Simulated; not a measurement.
# Simulated STM of honeycomb PAs, 3 layers, AA', part 2 of 3

Aim: Tersoff-Hamann images and vacuum spectra of honeycomb PAs, 3 layers, AA'.

Plane-wave DFT, PBE-D3(BJ), built-in PAW (the session's first sound run).

So far. Step 2 (Relaxing the slab): The lattice constant a goes from 3.440 to 3.420 Å.

**3. Band densities for the images**

This step: plane-wave DFT, PBE-D3(BJ), built-in PAW; Tersoff-Hamann images.

In the Tersoff-Hamann model the current follows the density of the states between the Fermi level and the bias, at the tip's place. That density is a faint tail, so the mesh is dense, empty bands are added and converged tightly, and narrow windows give the spectrum.

The cell differs from the one that the last finished run ended in (c 51.360 → 28.720 Å).

input.yaml

```yaml
crystal:
  lattice:
    - [3.4201057741, 0.0, 0.0]
    - [-1.7100528871, 2.961898484, 0.0]
    - [0.0, 0.0, 28.7199605408]
  atoms:
    - { symbol: As, position: [0.6666666667, 0.3333333333, 0.2959614094] }
    - { symbol: P, position: [0.3333333333, 0.6666666667, 0.3420708239] }
    - { symbol: As, position: [0.3333333333, 0.6666666667, 0.4769748756] }
    - { symbol: P, position: [0.6666666667, 0.3333333333, 0.5230987117] }
    - { symbol: As, position: [0.6666666667, 0.3333333333, 0.6579025085] }
    - { symbol: P, position: [0.3333333333, 0.6666666667, 0.7040385906] }
kpoints:
  mp_grid: { grid: [24, 24, 1] }
hamiltonian:
  xc: pbe
  dispersion: d3bj
scf:
  occupations: { method: fermi_dirac, width: 0.05 }
  convergence: { dr2_threshold: 1.0e-09 }
  n_extra_bands: 13
efield:
  axis: 3
  dipole_correction: true
  ramp_position: 0.97
  ramp_width: 0.06
output:
  band_densities:
    - { e_range: [-1.0, 0] }
    - { e_range: [-1.5, 0] }
    - { e_range: [-2.5, 0] }
    - { e_range: [0, 1.0] }
    - { e_range: [0, 1.5] }
    - { e_range: [0, 2.5] }
    - { e_range: [-3.0, -2.8] }
    - { e_range: [-2.8, -2.6] }
    - { e_range: [-2.6, -2.4] }
    - { e_range: [-2.4, -2.2] }
    - { e_range: [-2.2, -2.0] }
    - { e_range: [-2.0, -1.8] }
    - { e_range: [-1.8, -1.6] }
    - { e_range: [-1.6, -1.4] }
    - { e_range: [-1.4, -1.2] }
    - { e_range: [-1.2, -1.0] }
    - { e_range: [-1.0, -0.8] }
    - { e_range: [-0.8, -0.6] }
    - { e_range: [-0.6, -0.4] }
    - { e_range: [-0.4, -0.2] }
    - { e_range: [-0.2, 0.0] }
    - { e_range: [0.0, 0.2] }
    - { e_range: [0.2, 0.4] }
    - { e_range: [0.4, 0.6] }
    - { e_range: [0.6, 0.8] }
    - { e_range: [0.8, 1.0] }
    - { e_range: [1.0, 1.2] }
    - { e_range: [1.2, 1.4] }
    - { e_range: [1.4, 1.6] }
    - { e_range: [1.6, 1.8] }
    - { e_range: [1.8, 2.0] }
    - { e_range: [2.0, 2.2] }
    - { e_range: [2.2, 2.4] }
    - { e_range: [2.4, 2.6] }
    - { e_range: [2.6, 2.8] }
    - { e_range: [2.8, 3.0] }
  band_residual_tolerance: 0.0001
  dos: { projected: true, e_range: [-5, 4] }
  write_potential: true
  write_density: true
  volumetric_format: npy
```

On the command line:

```sh
$ dft run input.yaml --threads 2 --pin off --max-ram 3072MiB --backend cpu --events-out ev --progress --plain --runs-dir out
```

Numbers of over 12 decimals in the logs are rounded to 6 here.

The log of the run:

```text
[...]
Crystal: 6 atoms, lattice volume = 290.933 Å³
Basis set: ecut = 420 eV, 5675 PW (Γ)
Bands: 43, of which v1, the nominal top of the filled ones, is band 30 counted from 1 (29 counted from 0)
Symmetry: 6 space group operations
[...]
k-points: 61 of 576 (time reversal used)
[...]
SCF iter   1: F=—  HF=-16836.659070 eV  |F-HF|=—  |Δ(HF+E_count)|=         —  Δρ=1.62e-3  dr2=8.21e-2  ethr=1.77e-3  p=0.014 e·Å  D=8.70e-3 V/Å  ΔV_dip=-0.25 eV  dr2_dipole=7.14e-2  V_vac-E_F(+/−)=4.62/4.87 eV  ⟨swp⟩=9.1  Hψ=13990  notcnv=0  defer=68
efield: sawtooth ramp at fractional position 0.9700 (set: `efield.ramp_position`, or a place that a band, a saddle search or an elastic batch's reference lends), width 0.0600; the density the first Hamiltonian is built on has a dipole p = 0.014 e·Å; the dipole correction subtracts the counter field D = 8.70e-3 V/Å, which shifts the + side's vacuum level by -0.25 eV against the − side's; the planar-averaged density in the ramp window peaks in size at 1.7e-5 e/Å³
[...]
SCF iter   2: F=—  HF=-16836.653386 eV  |F-HF|=—  |Δ(HF+E_count)|=   5.68e-3  Δρ=2.55e-3  dr2=9.29e-2  ethr=1.37e-4  p=-0.089 e·Å  D=-5.54e-2 V/Å  ΔV_dip=1.59 eV  dr2_dipole=2.58e-2  V_vac-E_F(+/−)=5.61/4.02 eV  ⟨swp⟩=3.2  Hψ=4412  notcnv=0  defer=270
[...]
SCF iter  11: F=-16836.638578 eV  HF=-16836.638578 eV  |F-HF|=5.17e-10  |Δ(HF+E_count)|=   5.56e-9  Δρ=4.65e-7  dr2=8.83e-10  ethr=1.67e-12  p=-0.080 e·Å  D=-4.98e-2 V/Å  ΔV_dip=1.43 eV  dr2_dipole=1.17e-13  V_vac-E_F(+/−)=5.53/4.10 eV  ⟨swp⟩=16.2  Hψ=14517  notcnv=0
SCF 1 converged in 11 iterations: F = -16836.638578 eV  dr2 = 8.83e-10
[...]
SCF converged after 11 iterations
Free energy (F): -16836.638578 eV
[...]
Internal energy: -16836.638520 eV  (E = F + TS)
E sigma→0 (E₀):  -16836.638549 eV
Entropy (-TS):   -0.000058 eV (-0.010 meV/atom)
Fermi energy:    0.994196 eV
Dipole field:    D = -0.049819 V/Å  (p = -0.080099 e·Å, saw-weighted, corrected)
Work function:   Φ+ = 5.5325 eV   Φ− = 4.1017 eV
Levels:          The Fermi level and band energies are counted from a zero that moves with the ramp; work functions are not
[...]
--- Band table (eV; the first three rows and the last of 61) ---
  k-point 0: bands = [... 26 lower, 0.0892, 0.4138, 0.5691, 0.5691, 2.5071, 3.0461, 3.4067, 3.4067, ... 9 higher]
  k-point 1: bands = [... 26 lower, 0.0272, 0.2853, 0.4408, 0.5070, 2.7081, 3.2386, 3.3854, 3.4764, ... 9 higher]
  k-point 2: bands = [... 26 lower, -0.3123, -0.1417, 0.3381, 0.4672, 2.8412, 3.3253, 3.5894, 3.6623, ... 9 higher]
  k-point 60: bands = [... 26 lower, -1.9818, -1.7696, -1.3396, -1.2875, 1.5640, 2.0746, 2.6309, 4.3695, ... 9 higher]
--- Band densities, each state counted as filled ---
  window                                       electrons  max residual (eV)  cut levels
  e_range: [-1, 0]                              1.163194             4.7e-6           0
  e_range: [-1.5, 0]                            2.840278             4.7e-6           0
  e_range: [-2.5, 0]                            7.263889             4.7e-6           0
  e_range: [0, 1]                               0.809028             2.9e-5           0
  e_range: [0, 1.5]                             2.347222             4.8e-5           0
  e_range: [0, 2.5]                             6.586806             4.8e-5           0
  e_range: [-3, -2.8]                           1.006944             4.1e-6           0
  e_range: [-2.8, -2.6]                         0.590278             2.7e-6           0
  e_range: [-2.6, -2.4]                         0.770833             4.5e-6           0
  e_range: [-2.4, -2.2]                         0.809028             4.0e-6           0
  e_range: [-2.2, -2]                           0.979167             3.9e-6           0
  e_range: [-2, -1.8]                           1.281250             4.5e-6           0
  e_range: [-1.8, -1.6]                         0.666667             4.2e-6           0
  e_range: [-1.6, -1.4]                         0.524306             4.3e-6           0
  e_range: [-1.4, -1.2]                         0.777778             4.2e-6           0
  e_range: [-1.2, -1]                           0.583333             4.3e-6           0
  e_range: [-1, -0.8]                           0.256944             3.6e-6           0
  e_range: [-0.8, -0.6]                         0.250000             3.3e-6           0
  e_range: [-0.6, -0.4]                         0.656250             4.7e-6           0
  e_range: [-0.4, -0.2]                         0.000000                  -           0
  e_range: [-0.2, 0]                            0.000000                  -           0
  e_range: [0, 0.2]                             0.000000                  -           0
  e_range: [0.2, 0.4]                           0.062500             2.9e-5           0
  e_range: [0.4, 0.6]                           0.173611             2.4e-5           0
  e_range: [0.6, 0.8]                           0.239583             2.0e-5           0
  e_range: [0.8, 1]                             0.333333             1.6e-5           0
  e_range: [1, 1.2]                             0.579861             4.8e-5           0
  e_range: [1.2, 1.4]                           0.729167             4.2e-5           0
  e_range: [1.4, 1.6]                           0.690972             3.6e-5           0
  e_range: [1.6, 1.8]                           0.756944             2.9e-5           0
  e_range: [1.8, 2]                             0.937500             4.1e-5           0
  e_range: [2, 2.2]                             0.732639             2.9e-5           0
  e_range: [2.2, 2.4]                           0.822917             3.0e-5           0
  e_range: [2.4, 2.6]                           0.947917             4.7e-5           0
  e_range: [2.6, 2.8]                           0.812500             3.1e-5           0
  e_range: [2.8, 3]                             0.923611             4.4e-5           0
```

Wall time 25 s (2 threads of Intel Xeon 6975P-C (Granite Rapids), shared host); peak memory 1.1 GiB.

This step gave:

| Item | Value |
| --- | --- |
| dipole along the normal | -0.08010 e·Å |
| decay constant at -1 V | 1.282 Å⁻¹ |
| decay constant at -1.5 V | 1.310 Å⁻¹ |
| decay constant at -2.5 V | 1.331 Å⁻¹ |
| decay constant at +1 V | 1.274 Å⁻¹ |
| decay constant at +1.5 V | 1.220 Å⁻¹ |
| decay constant at +2.5 V | 1.145 Å⁻¹ |
| step between the vacuum levels | 1.431 eV |

Tip height over the top atom over a1 and a2. Constant current at the density 1.993e-07 e/Å^3, sample bias +1.5 V.

Ten even steps from '0' (4.983 Å) to '9' (5.020 Å):
```
999876544322223445678999
998775543222223455778999
887765432111123456778899
877654321111123456778888
765543211001123455677887
655432100000123455677777
544321000000123445666666
443211000001123445555555
332110000001123344555544
322110000011223344444443
222111001112223334444333
222111111122223333333332
222222222222223333333322
333333333333333222223333
344444444333332222223333
445555544443332222233344
555665555444332222334445
667776665544332223344556
777777765544332233445567
888887765544333334455677
899888765543333334556788
999988765443323344567889
999987765433223345677899
999887654332223345678899
```
Columns: a1 from 0 to 0.958; rows upwards: a2 from 0 to 0.958.

Tip height over the top atom over a1 and a2. Constant current at the density 1.246e-08 e/Å^3, sample bias +1 V.

Values in Å, 12 rows by 16 columns, each cell a mean:
```
5.031 5.027 5.020 5.013 5.002 4.995 4.988 4.985 4.985 4.989 4.998 5.006 5.015 5.022 5.029 5.031
5.024 5.018 5.009 5.001 4.991 4.984 4.979 4.978 4.982 4.988 4.998 5.006 5.016 5.022 5.026 5.027
5.013 5.007 4.997 4.988 4.979 4.974 4.972 4.974 4.980 4.987 4.998 5.006 5.014 5.018 5.020 5.018
5.002 4.995 4.986 4.979 4.972 4.969 4.970 4.974 4.981 4.988 4.997 5.004 5.009 5.012 5.011 5.008
4.992 4.986 4.979 4.974 4.971 4.970 4.973 4.977 4.984 4.990 4.996 5.000 5.004 5.004 5.002 4.998
4.988 4.984 4.980 4.978 4.976 4.977 4.980 4.984 4.988 4.992 4.996 4.997 4.998 4.997 4.995 4.992
4.990 4.988 4.987 4.986 4.986 4.987 4.989 4.990 4.992 4.993 4.994 4.995 4.995 4.994 4.993 4.992
4.998 4.999 4.999 4.999 4.999 4.998 4.997 4.996 4.995 4.994 4.994 4.994 4.994 4.995 4.996 4.997
5.009 5.011 5.011 5.011 5.009 5.006 5.003 4.999 4.996 4.994 4.994 4.994 4.997 4.999 5.003 5.006
5.020 5.022 5.021 5.019 5.015 5.011 5.005 5.000 4.996 4.994 4.995 4.997 5.002 5.007 5.012 5.016
5.029 5.029 5.027 5.023 5.016 5.010 5.002 4.997 4.994 4.993 4.996 5.000 5.008 5.014 5.021 5.026
5.032 5.031 5.026 5.020 5.012 5.004 4.996 4.991 4.990 4.991 4.997 5.003 5.013 5.019 5.027 5.031
```
Columns: a1 from 0 to 0.958; rows upwards: a2 from 0 to 0.958.

Tip height over the top atom over a1 and a2. Constant current at the density 1.986e-04 e/Å^3, sample bias -1 V.

Ten even steps from '0' (2.83 Å) to '9' (3.16 Å):
```
112234455666666554432211
122345566777776655432211
223456677888877665432211
234566788888887665432222
345667889999887665432222
345678899999887654332223
456788999999887654322223
456789999999876543322233
567889999998876543222234
567889999988765432212234
567889999887654322112234
567888888876543211111234
567788887765432110011234
566777776654321100011234
556666665543211000011234
455666554432110000011234
445555443322100000012233
344444333221100000112233
333333322211111111112223
222222222222111112222222
222222222222222222222222
111122223333333333322221
111122333444444443332211
111223344555555544332211
```
Columns: a1 from 0 to 0.958; rows upwards: a2 from 0 to 0.958.

Tip height over the top atom over a1 and a2. Constant current at the density 1.601e-06 e/Å^3, sample bias -2.5 V.

Ten even steps from '_' (4.967 Å) to '@' (5.041 Å):
```
::::::----======++++++****++++++======----::::::
::::----====++++******##******++++====----::::::
::----====++****############****++====----::::::
----====++**####%%%%%%%%%%####**++====----::::::
--====++**####%%%%@@@@%%%%####**++====--::::::::
--==++**####%%@@@@@@@@@@%%####**++==----::::::--
====++**##%%@@@@@@@@@@@@%%##**++====--::::::::--
==++**##%%%%@@@@@@@@@@%%%%##**++==--::::::::::--
==++**##%%@@@@@@@@@@@@%%##**++==--::::::::::::--
==++**##%%@@@@@@@@@@%%##**++==----::......::----
==**####%%%%@@@@%%%%####**====--::........::--==
++****##%%%%%%%%%%##****++==--::....__....::--==
==++**############**++====--::..________..::--==
==++****######****++====--::..__________..::--==
==++++********++++==----::..____________..::----
====++++++++++====----::..______________..::----
================--::::....____________....::::--
--==========----::::....______________....::::--
--------------::::::......________......::::::--
----------::::::::::..................::::::::::
::::::::::::::::::::::::::::::::::::::::::::::::
::::::::::::::::::::--------------::::::::::::::
::::::::::::----------========----------::::::::
::::::::------==========++==========------::::::
```
Columns: a1 from 0 to 0.958; rows upwards: a2 from 0 to 0.958.

Density over a1 and a2. Constant height 5 Å over the top atom, sample bias +1 V.

Ten even steps from '_' (1.15 × 1e-8 e/Å³) to '@' (1.36 × 1e-8 e/Å³):
```
@@@@@@%%##**++==----::::::::----==++**##%%@@@@@@
@@@@%%##**++==----::::::::::----==++**##%%@@@@@@
%%%%##**++==----::........::----==++**##%%%%@@@@
%%##**++==----::..........::----==++**##%%%%%%%%
##**++==--::::..________..::::--==++**####%%%%##
**++==----::..__________..::----==++**##########
++==----::..____________..::----==++************
==----::..______________..::----==++++******++++
----::....____________....::----====++++++++====
--::::....__________....::::----==============--
::::::....________....::::::----============----
::::::..............::::::--------======--------
::::::::::::::::::::::::------------------------
----------::------------------------------------
------------------------------------------------
========================------------------======
++++++++++++++++++========------------========++
****************++++======----------======++++**
##############****++======--------======++****##
%%%%%%%%%%####****++====----------====++****####
%%@@@@%%%%%%##****++====--------====++****##%%%%
@@@@@@@@%%%%##**++====----------====++**##%%%%@@
@@@@@@@@%%####**++==------------==++**####%%@@@@
@@@@@@%%%%##**++==----::::::----==++**##%%%%@@@@
```
Columns: a1 from 0 to 0.958; rows upwards: a2 from 0 to 0.958.

Table of local density of states 4 A over the top atom by energy, zero at the Fermi level of the run, which the smearing sets inside the gap; values in e/(Å³ eV):

| energy (eV) | mean over the cell | over P (atom 6) | over As (atom 5) |
| --- | --- | --- | --- |
| -2.90 | 7.8e-7 | 1.2e-6 | 6.8e-7 |
| -2.70 | 1.7e-7 | 3.1e-7 | 1.3e-7 |
| -2.50 | 4.9e-7 | 8.9e-7 | 2.8e-7 |
| -2.30 | 6.7e-7 | 1.2e-6 | 3.7e-7 |
| -2.10 | 1.4e-6 | 2.0e-6 | 1.0e-6 |
| -1.90 | 2.9e-6 | 5.3e-6 | 1.0e-6 |
| -1.70 | 2.2e-6 | 4.2e-6 | 6.7e-7 |
| -1.50 | 3.5e-6 | 5.6e-6 | 2.2e-6 |
| -1.30 | 1.7e-5 | 2.2e-5 | 1.5e-5 |
| -1.10 | 8.5e-6 | 1.2e-5 | 6.3e-6 |
| -0.90 | 3.4e-6 | 6.1e-6 | 1.8e-6 |
| -0.70 | 7.5e-6 | 1.1e-5 | 5.4e-6 |
| -0.50 | 6.8e-5 | 8.0e-5 | 6.2e-5 |
| -0.30 | 0 | 0 | 0 |
| -0.10 | 0 | 0 | 0 |
| 0.10 | 0 | 0 | 0 |
| 0.30 | 2.2e-8 | 2.0e-8 | 2.0e-8 |
| 0.50 | 6.1e-8 | 5.5e-8 | 5.6e-8 |
| 0.70 | 4.1e-8 | 3.7e-8 | 3.7e-8 |
| 0.90 | 7.0e-7 | 6.2e-7 | 6.9e-7 |
| 1.10 | 2.1e-6 | 1.8e-6 | 2.0e-6 |
| 1.30 | 1.4e-6 | 1.2e-6 | 1.3e-6 |
| 1.50 | 1.9e-5 | 1.9e-5 | 1.8e-5 |
| 1.70 | 1.8e-5 | 1.7e-5 | 1.6e-5 |
| 1.90 | 3.1e-5 | 2.9e-5 | 3.0e-5 |
| 2.10 | 2.3e-5 | 2.2e-5 | 2.2e-5 |
| 2.30 | 3.6e-5 | 3.5e-5 | 3.7e-5 |
| 2.50 | 3.6e-5 | 3.5e-5 | 3.8e-5 |
| 2.70 | 5.1e-5 | 4.8e-5 | 5.4e-5 |
| 2.90 | 3.6e-5 | 3.2e-5 | 3.7e-5 |

States from 0 to 1.5 eV. Planar mean of the window's density against height over the top atom:

| height over the top atom (Å) | planar mean of the window's density (e/Å³) |
| --- | --- |
| 1.50 | 7.2e-4 |
| 1.75 | 4.3e-4 |
| 2.00 | 2.5e-4 |
| 2.25 | 1.4e-4 |
| 2.50 | 8.3e-5 |
| 2.75 | 4.7e-5 |
| 3.00 | 2.6e-5 |
| 3.25 | 1.4e-5 |
| 3.50 | 8.0e-6 |
| 3.75 | 4.4e-6 |
| 4.00 | 2.4e-6 |
| 4.25 | 1.3e-6 |
| 4.50 | 6.9e-7 |
| 4.75 | 3.7e-7 |
| 5.00 | 2.0e-7 |
| 5.25 | 1.1e-7 |
| 5.50 | 5.7e-8 |
| 5.75 | 3.1e-8 |
| 6.00 | 1.6e-8 |
| 6.25 | 8.8e-9 |
| 6.50 | 4.7e-9 |
| 6.75 | 2.6e-9 |

Projected DOS per atom over height of the atomic layer and energy from the Fermi level. Layers: As P As P As P from below.

Ten even steps from '_' (0.00 states/eV) to '@' (1.20 states/eV), each cell a mean:
```
****%%%%##**
@@@@******++
********====
**++--==++++
----==++++++
++++++**==++
****==++__..
====....____
::::________
____________
____....--==
______..--==
..::--==++**
..::====++**
##%%**##++**
++****##==++
++**========
======++++++
==++++++----
++++----####
----++++++++
====####::..
```
Columns: height of the atomic layer (Å) from 8.5 to 20.2 (not evenly spaced); rows upwards: energy from the Fermi level (eV) from -4.97 to 3.92.

Band density in the ca plane at fractional y = 0.333, with atoms of As and P within 0.2 Å of it.

Ten even steps from '0' (-0.001 Å⁻³) to '9' (0.060 Å⁻³), each cell a mean:
```
00000000000000000000000000000000000111122100
00000000000000000000000000000000000121166300
00000000000000000000000000000000000232079400
00000000000000000000000000000000000132178400
00000000000000000000000000000000000121144200
00000000000000000000000000000000000111011000
00000000000000000000000000000000110000000000
00000000000000000000000000000000110000000000
00000000000000000000000000000000110010000000
```
Columns run along c (16.0 Å, from fractional 0.04 to 0.60 of the cell), rows up along a (3.4 Å). Atoms in or near the plane, at fractional coordinates: As at (0.30, 0.67), P at (0.52, 0.67).

Band density in the ca plane at fractional y = 0.333, with atoms of As and P within 0.2 Å of it.

Ten even steps from '0' (-0.01 Å⁻³) to '9' (0.15 Å⁻³), each cell a mean:
```
00000000000000000111111000000000111122233211
00000000000000001121111100000000001233267411
00000000000000001231001100000000001232179521
00000000000000001121001100000000001233168521
00000000000000000111111000000000001133344311
00000000000000000010001000000001111122122110
00000000000000000000000001100001121111100000
00000000000000000000000001100001221111000000
00000000000000000000000001100001111111111100
```
Columns run along c (16.0 Å, from fractional 0.04 to 0.60 of the cell), rows up along a (3.4 Å). Atoms in or near the plane, at fractional coordinates: As at (0.30, 0.67), P at (0.52, 0.67).

Band density in the ca plane at fractional y = 0.333, with atoms of As and P within 0.2 Å of it.

Values in Å⁻³, 5 rows by 16 columns, each cell a mean:
```
0.00 0.00 0.00 0.00 0.00 0.01 0.07 0.06 0.05 0.01 0.01 0.01 0.04 0.10 0.15 0.04
0.00 0.00 0.00 0.00 0.00 0.01 0.13 0.01 0.05 0.01 0.00 0.00 0.04 0.09 0.23 0.07
0.00 0.00 0.00 0.00 0.00 0.01 0.08 0.06 0.05 0.01 0.01 0.01 0.04 0.10 0.16 0.04
0.00 0.00 0.00 0.00 0.00 0.00 0.02 0.03 0.04 0.04 0.01 0.03 0.06 0.05 0.03 0.01
0.00 0.00 0.00 0.00 0.00 0.00 0.01 0.02 0.04 0.04 0.01 0.03 0.06 0.05 0.03 0.01
```
Columns run along c (16.0 Å, from fractional 0.04 to 0.60 of the cell), rows up along a (3.4 Å). Atoms in or near the plane, at fractional coordinates: As at (0.30, 0.67), P at (0.52, 0.67).

Over the biases and setpoints the corrugation runs from 0.017 to 0.40 Å.

(Continued in part 3 of 3.)

[Logs are printed without paths, hosts, clocks, repeated set-up lines and the standing remarks that a program may print on its own settings, such as how far it seeks lower states.]

[Hosts, paths, dates, database ids (printed as entryN), source tags and the programs' standing remarks are cut or masked in the printed files.]
